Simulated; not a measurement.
# PtSe2/PtSe2 (1T multilayer): the gap up the ladder of methods

Wanted: a ladder of band gaps for PtSe2/PtSe2 (1T multilayer), cheapest first.

Method: density functionals, hybrids and G0W0, plane waves, PAW.

## Step 1: Starting point

The cell holds 6 atoms: 2 Pt and 4 Se. Cell: a = 3.708 Å, b = 3.708 Å, c = 37.900 Å, α = 90.0°, β = 90.0°, γ = 120.0°. Regions: layer 1 (PtSe2), 3 atoms (1 Pt and 2 Se); layer 2 (PtSe2), 3 atoms (1 Pt and 2 Se). Vacuum lies along c.

The structure was relaxed with LDA. The runs that relaxed it are not among those shown. Spin-orbit coupling is left out unless a step names it. The default PAW set here is soft_2. Its files were made with PBE. The Coulomb interaction is cut off across the vacuum.

## Step 2: LDA on the 6×6×1 mesh

The cheap functional maps the bands first; the places of the edges decide which points the dearer methods must see.

This step: DFT, LDA, plane waves, PAW.

Contents of input.yaml:

```yaml
crystal:
  lattice:
    - [3.707607627, 0.0, 0.0]
    - [-1.8538038135, 3.2108823923, 0.0]
    - [0.0, 0.0, 37.9]
  atoms:
    - { symbol: Pt, position: [0.0, 0.0, 0.4372229916] }
    - { symbol: Se, position: [0.3333333333, 0.6666666667, 0.4704686262] }
    - { symbol: Se, position: [0.6666666667, 0.3333333333, 0.4032455286] }
    - { symbol: Pt, position: [0.0, 0.0, 0.5627770084] }
    - { symbol: Se, position: [0.3333333333, 0.6666666667, 0.5967544714] }
    - { symbol: Se, position: [0.6666666667, 0.3333333333, 0.5295313738] }
  periodic: [true, true, false]
kpoints:
  mp_grid: { grid: [6, 6, 1] }
  band_path:
    path:
      - [0, 0, 0]
      - [0.5, 0, 0]
      - [0.3333333333333, 0.3333333333333, 0]
      - [0, 0, 0]
    npoints: 10
hamiltonian:
  xc: lda
scf:
  occupations: { method: fermi_dirac, width: 0.02 }
  n_extra_bands: 6
output:
  eigenvalues: true
  forces: true
  stress: true
  write_density: true
  write_potential: true
  elf: true
  volumetric_format: npy
```

Started as:

```console
$ dft run input.yaml --threads 3 --pin off --max-ram 92160MiB --backend cuda --events-out ev --progress --plain --runs-dir out --devices 1 --max-vram 13GiB
```

Numbers of over 12 decimals in the logs are rounded to 6 here.

Output:

```text
scf.n_extra_bands = 6 over 50 filled bands (N_el = 100.0): the run solves 56 bands
GPUs: using 1 of 1 available (devices: 1).
Engine: dft, x86_64-unknown-linux-gnu
Pseudopotentials: kind: paw
Pseudopotential: Pt, paw, valence charge 18, recommended cutoff 420 eV (normal), Pt.paw
Pseudopotential: Se, paw, valence charge 16, recommended cutoff 420 eV (normal), Se.paw
Functional definition: SPW92
  exchange = slater_x
  correlation = pw_c
device memory: the entry about to start is reckoned to put 5.9 GiB on a device that reports 47.8 GiB free (of which the cap on the GPU budget leaves the run 13.0 GiB)
GPU FFT provider: cuFFT
GPU libraries: cuBLAS 13.8.2, cuFFT 12.4.0, cuSOLVER 12.3.4
Crystal: 6 atoms, lattice volume = 451.188 Å³
Basis set: ecut = 420 eV, 8827 PW (Γ)
Bands: 56, of which v1, the nominal top of the filled ones, is band 50 counted from 1 (49 counted from 0)
Symmetry: 12 space group operations
Space group: P-3m1 (ITA 164), of the structure as read, at distance tolerance 7.7e-5 Å
k-points: 7 of 36
Non-local potential: Pt, projectors of the file, l = 0: 3, l = 1: 2, l = 2: 2, l = 3: 1
Non-local potential: Se, projectors of the file, l = 0: 2, l = 1: 2, l = 2: 3, l = 3: 1
PAW form: soft (Blöchl's): semilocal exchange-correlation on the pseudo side does not see the compensation charge
PAW frozen core: Pt, regenerated for the run's functional, and the local potential with it (the file was generated under x = pbe(κ = 0.804, μ = 0.219515), c = pbe(β = 0.066725))
PAW frozen core: Se, regenerated for the run's functional, and the local potential with it (the file was generated under x = pbe(κ = 0.804, μ = 0.219515), c = pbe(β = 0.066725))
PAW one-centre angular grid: Pt, 590 points (default); XC on 64 Gauss nodes
PAW one-centre angular grid: Se, 590 points (default); XC on 64 Gauss nodes
Initial density: superposition of atomic densities (neutral atoms: chi_scale 0, normalization atom), corrected by the library's trained network
Initial wavefunctions: pseudopotential atomic-orbital guess
GPU buffer pool allocated for 160000 grid points (all kernels)
GPU transforms: local potential and band sums: pruned to the plane-wave sphere, on 25×25×256
Functional: x = slater, c = lda
SCF iter   1: F=—  HF=-46025.308550 eV  |F-HF|=—  |Δ(HF+E_count)|=         —  Δρ=3.03e-3  dr2=8.88e-2  ethr=1.77e-3  ⟨swp⟩=14.3  Hψ=2306  notcnv=0
preconditioner: auto → Resta (q_TF=auto, 2.122 Å⁻¹)  ε∞=2.9  [insulator: Δε(μ)=0.693 eV  Ē_g=8.337 eV  σ=0.020 eV  W_gap=1.00  n_scr=78 (ndim 8)  ℏωp=11.6 eV  f_vac=0.721  D(μ)=0.00/eV (n_scr^D=0)  ε∞_Penn≈2.9  vacuum switching on, ρ_ref=5.0e-3 e/Å³]
SCF iter   2: F=—  HF=-46025.294577 eV  |F-HF|=—  |Δ(HF+E_count)|=   1.40e-2  Δρ=2.15e-3  dr2=1.04e-1  ethr=8.88e-5  ⟨swp⟩=4.6  Hψ=1016  notcnv=0  defer=9
SCF iter   3: F=—  HF=-46025.285677 eV  |F-HF|=—  |Δ(HF+E_count)|=   8.90e-3  Δρ=9.85e-4  dr2=7.80e-3  ethr=8.88e-5  ⟨swp⟩=3.1  Hψ=558  notcnv=0  defer=9
SCF iter   4: F=—  HF=-46025.285569 eV  |F-HF|=—  |Δ(HF+E_count)|=   1.08e-4  Δρ=5.13e-4  dr2=1.52e-3  ethr=7.80e-6  ⟨swp⟩=3.0  Hψ=665  notcnv=0  defer=9
SCF iter   5: F=—  HF=-46025.285331 eV  |F-HF|=—  |Δ(HF+E_count)|=   2.37e-4  Δρ=1.39e-4  dr2=4.85e-5  ethr=1.52e-6  ⟨swp⟩=3.0  Hψ=614  notcnv=0  defer=9
SCF iter   6: F=—  HF=-46025.285540 eV  |F-HF|=—  |Δ(HF+E_count)|=   2.09e-4  Δρ=2.82e-5  dr2=3.00e-6  ethr=4.85e-8  ⟨swp⟩=3.1  Hψ=846  notcnv=0  defer=9
SCF iter   7: F=—  HF=-46025.285541 eV  |F-HF|=—  |Δ(HF+E_count)|=   3.99e-7  Δρ=9.12e-6  dr2=3.85e-7  ethr=3.00e-9  ⟨swp⟩=3.0  Hψ=842  notcnv=0  defer=9
SCF iter   8: F=-46025.285541 eV  HF=-46025.285541 eV  |F-HF|=1.18e-8  |Δ(HF+E_count)|=   1.91e-7  Δρ=2.94e-6  dr2=5.90e-8  ethr=1.00e-10  ⟨swp⟩=23.7  Hψ=4408  notcnv=0
SCF 1 converged in 8 iterations: F = -46025.285541 eV  dr2 = 5.90e-8
[...]
device memory: the entry about to start is reckoned to put 4.2 GiB on a device that reports 42.6 GiB free (of which the cap on the GPU budget leaves the run 13.0 GiB)
NSCF: frozen V_eff on 31 k-points
WARN: The output density's exchange-correlation potential varies sharply where the density is thin. Do not read a vacuum level from v_tot or v_xc, or from such a field of the output density. On a cell that repeats whose density bears no net charge and no dipole along the vacuum's axis use v_es (v_loc + v_h of the components); under efield.dipole_correction with no amplitude use v_es + v_field, which holds any externa [...]
SCF converged after 8 iterations
Free energy (F): -46025.285541 eV
Harris-Foulkes:  -46025.285541 eV  (|F-HF|=1.18e-8)
Internal energy: -46025.285541 eV  (E = F + TS)
E sigma→0 (E₀):  -46025.285541 eV
Entropy (-TS):   -0.000000 eV (-0.000 meV/atom)
Fermi energy:    -4.930615 eV
--- Per-component energies (eV) ---
  E_band       = -3745.518064
  E_kinetic    = 1755.489927
  E_local      = -502707.988685  (includes V_loc(G=0)·N_el)
  E_nonlocal   = -1940.012366
  E_hartree    = 249945.406680
  E_xc         = -936.875591
  E_vxc        = -1001.741445  (∫ρ·V_xc dr)
  E_paw        = -25666.234958  (= ΣΔE_a)
  E_vpaw       = 257.854769  (= ΣTr[D̂ρ^β])
  E_aug_tail   = -0.002048  (compensation charges beyond the density's cutoff)
  E_ewald      = 233515.134311
  E_core_change = 9.797188  (= ΣΔE_core)
  E_smearing   = -0.000000  (= −TS)
  E_closure    = 0.000000  (closes the sum)
  Σ components = -46025.285541   (vs F -46025.285541, Δ=0.00e0)
--- Forces (eV/Å), atoms counted from 1 ---
  atom   1  Pt     0.00000000     0.00000000    -0.00465263
  atom   2  Se     0.00000000     0.00000000     0.00125371
  atom   3  Se    -0.00000000    -0.00000000     0.00078154
  atom   4  Pt     0.00000000    -0.00000000     0.00465263
  atom   5  Se    -0.00000000     0.00000000    -0.00078154
  atom   6  Se     0.00000000    -0.00000000    -0.00125371
  max |Σ_I F_I| component: 1.04e-17 eV/Å
--- 2D stress c σ (N/m, compression-positive) ---
        0.002860      -0.000000       0.000000
       -0.000000       0.002860       0.000000
        0.000000       0.000000       0.000000
  P = ½ c Tr σ = 0.0029 N/m
--- Band table (eV; the first three rows and the last of 7) ---
  k-point 0: bands = [... 46 lower, -6.3817, -5.9793, -5.9793, -5.2287, -3.3238, -3.3238, -2.6763, -2.6763, ... 2 higher]
  k-point 1: bands = [... 46 lower, -6.4308, -6.1208, -6.0140, -5.3949, -4.1478, -3.7808, -3.7122, -2.9234, ... 2 higher]
  k-point 2: bands = [... 46 lower, -7.1796, -6.9896, -6.7790, -5.9648, -4.5409, -3.8055, -3.5273, -2.8938, ... 2 higher]
  k-point 6: bands = [... 46 lower, -7.3044, -7.3044, -6.8052, -6.8052, -4.6035, -4.6035, -3.2884, -3.2884, ... 2 higher]
```

It took 16 s on 1 × NVIDIA H100 80GB HBM3 (shared by 6 runs) with 3 threads of AMD EPYC 7R13 (Zen 3), shared host; peak memory 1 GiB.

In the SCF lines HF is the Harris–Foulkes energy and dr2 the Hartree energy of the density residual, in eV; the loop may stop once dr2 is under the threshold and the program's other checks hold. Hψ counts applications of the Hamiltonian.

Numbers from this step:

```
filled bands                    : 50
gap                             : 0.1466 eV
valence top at                  : k = (0.100, 0.000, 0.000)
conduction bottom at            : k = (0.250, 0.000, 0.000)
least direct gap                : 0.7458 eV
cell height                     : 37.9 Å
thickness between outer atoms   : 7.334 Å
ionisation potential (top face) : 4.945 eV
electron affinity (top face)    : 4.798 eV
```

The gap is indirect, with the least direct gap 0.60 eV higher.

## Step 3: LDA+SOC on the 6×6×1 mesh

The many-body steps leave out spin-orbit coupling, so its effect is taken from a two-component run, with twice the bands.

This step: DFT, LDA with spin-orbit coupling, plane waves, PAW.

input.yaml, the sections that differ from step 2:

```yaml
kpoints:
  mp_grid: { grid: [6, 6, 1] }
  band_path:
    path:
      - [0.0, 0.0, 0.0]
      - [0.5, 0.0, 0.0]
      - [0.3333333333, 0.3333333333, 0.0]
      - [0.1, 0.0, 0.0]
      - [0.25, 0.0, 0.0]
      - [0.1, 0.1, 0.0]
    npoints: 1
scf:
  occupations: { method: fermi_dirac, width: 0.02 }
  n_extra_bands: 12
magnetization:
  noncollinear: true
  spin_orbit: true
output:
  eigenvalues: true
  forces: true
  stress: true
# crystal, hamiltonian: as in step 2
```

Output:

```text
[...]
GPUs: using 1 of 1 available (devices: 1).
[...]
non-collinear run that drives no moment, with spin-orbit: no starting moment large enough to seed its density (crystal.atoms[].spin), no starting occupations that ask for one, no magnetisation constraint and no magnetic field, so the semilocal B_xc is pinned to zero
[...]
GPU FFT provider: cuFFT
GPU libraries: cuBLAS 13.8.2, cuFFT 12.4.0, cuSOLVER 12.3.4
Crystal: 6 atoms, lattice volume = 451.188 Å³
Basis set: ecut = 420 eV, 8827 PW (Γ)
Bands: 112, of which v1, the nominal top of the filled ones, is band 100 counted from 1 (99 counted from 0)
Symmetry: 12 space group operations + 12 with time reversal
[...]
k-points: 7 of 36
Projection manifold: j_resolved (fully-relativistic pseudo-atomic orbitals)
[...]
atom   2  Se     0.00000000     0.00000000     0.00815995
  atom   3  Se     0.00000000    -0.00000000    -0.00849210
  atom   4  Pt     0.00000000    -0.00000000     0.02071697
  atom   5  Se     0.00000000     0.00000000     0.00849210
  atom   6  Se    -0.00000000    -0.00000000    -0.00815995
  max |Σ_I F_I| component: 5.78e-18 eV/Å
--- 2D stress c σ (N/m, compression-positive) ---
        0.026867       0.000000       0.000000
        0.000000       0.026867       0.000000
        0.000000       0.000000       0.000000
  P = ½ c Tr σ = 0.0269 N/m
--- Band table (eV; the first three rows and the last of 7) ---
  k-point 0: bands = [... 96 lower, -5.7563, -5.7563, -5.1898, -5.1898, -3.3585, -3.3585, -3.2901, -3.2901, ... 8 higher]
  k-point 1: bands = [... 96 lower, -5.9849, -5.9849, -5.3479, -5.3479, -4.1414, -4.1414, -3.8096, -3.8096, ... 8 higher]
  k-point 2: bands = [... 96 lower, -6.7215, -6.7215, -5.9074, -5.9074, -4.5150, -4.5150, -3.8028, -3.8028, ... 8 higher]
  k-point 6: bands = [... 96 lower, -6.8725, -6.8725, -6.7212, -6.7212, -4.6190, -4.6190, -4.5427, -4.5427, ... 8 higher]
[key lines of the parts left out:]
SCF converged after 10 iterations
Magnetization: |M| = 0.0000 μB,  M = (+0.0000, +0.0000, +0.0000) μB
Free energy (F): -46092.408053 eV
Fermi energy:    -4.911686 eV
```

The job ended after 15 s (1 × NVIDIA H100 80GB HBM3 (shared by 6 runs) with 3 threads; peak memory 1.3 GiB).

Numbers from this step:

| Quantity | Value |
| --- | --- |
| gap | 0.1614 eV |
| valence top at | k = (0.100, 0.000, 0.000) |
| conduction bottom at | k = (0.250, 0.000, 0.000) |
| least direct gap | 0.7346 eV |
| cell height | 37.9 Å |
| thickness between outer atoms | 7.334 Å |
| ionisation potential (top face) | 4.925 eV |
| electron affinity (top face) | 4.763 eV |

The gap stands +0.01 eV against LDA.

## Step 4: HSE06 on the 6×6×1 mesh

HSE06 mixes in a quarter of exact exchange at short range. Exchange couples all pairs of k points, which makes a full band path dear, so levels are read on the mesh and at chosen points.

This step: DFT, HSE06, plane waves, PAW.

Edit input.yaml of step 3 so:

```diff
@@ -25,12 +25,7 @@
 hamiltonian:
-  xc: lda
+  xc: hse06
 scf:
-  occupations: { method: fermi_dirac, width: 0.02 }
-  n_extra_bands: 12
-magnetization:
-  noncollinear: true
-  spin_orbit: true
+  occupations: { method: fixed }
+  n_extra_bands: 6
 output:
   eigenvalues: true
-  forces: true
-  stress: true
```

Output:

```text
[...]
GPUs: using 1 of 1 available (devices: 1).
[...]
davidson cushion auto → on  (no smearing: the cushion is to keep the highest requested band from converging to the state above it; pin scf.eigensolver.cushion to override)
[...]
GPU FFT provider: cuFFT
GPU libraries: cuBLAS 13.8.2, cuFFT 12.4.0, cuSOLVER 12.3.4
Crystal: 6 atoms, lattice volume = 451.188 Å³
Basis set: ecut = 420 eV, 8827 PW (Γ)
[...]
k-point 0: bands = [... 46 lower, -6.6238, -6.2020, -6.2020, -5.1998, -2.9487, -2.9487, -2.1943, -2.1943, ... 2 higher]
  k-point 1: bands = [... 46 lower, -6.8204, -6.4389, -6.3216, -5.5072, -3.7799, -3.3918, -3.3267, -2.4262, ... 2 higher]
  k-point 2: bands = [... 46 lower, -7.7924, -7.4620, -7.2401, -6.2083, -4.1532, -3.4069, -3.0323, -2.3686, ... 2 higher]
  k-point 6: bands = [... 46 lower, -8.0898, -8.0898, -7.4436, -7.4436, -4.1813, -4.1813, -2.7608, -2.7608, ... 2 higher]
  the weakly bound empty levels are not read free of the cell's end (exact_exchange)
[key lines of the parts left out:]
Free energy (F): -46935.057359 eV
Fermi energy:    -5.199799 eV
```

Wall time 63 s (1 × NVIDIA H100 80GB HBM3 (shared by 6 runs) with 3 threads); peak memory 2 GiB.

Numbers from this step:

- gap: 0.5971 eV
- valence top at: k = (0.100, 0.000, 0.000)
- conduction bottom at: k = (0.250, 0.000, 0.000)
- least direct gap: 1.237 eV
- ionisation potential (top face): 5.013 eV
- electron affinity (top face): 4.416 eV

The gap stands +0.45 eV against LDA.

[end of part 1 of 2]

[Paths, hosts, dates, memory and timing lines, banners, echoed tables and standing remarks are left out of the program output.]

[Logs are printed without paths, hosts, clocks, repeated set-up lines and the standing remarks that a program may print on its own settings, such as how far it seeks lower states.]

[Runs of the session that timed out or met a known fault of the program may be left out.]

[Cells called generated may have been cut or substituted from an entry of the Crystallography Open Database or the Materials Project.]

[Hosts, paths, dates, database ids (printed as entryN), source tags and the programs' standing remarks are cut or masked in the printed files.]
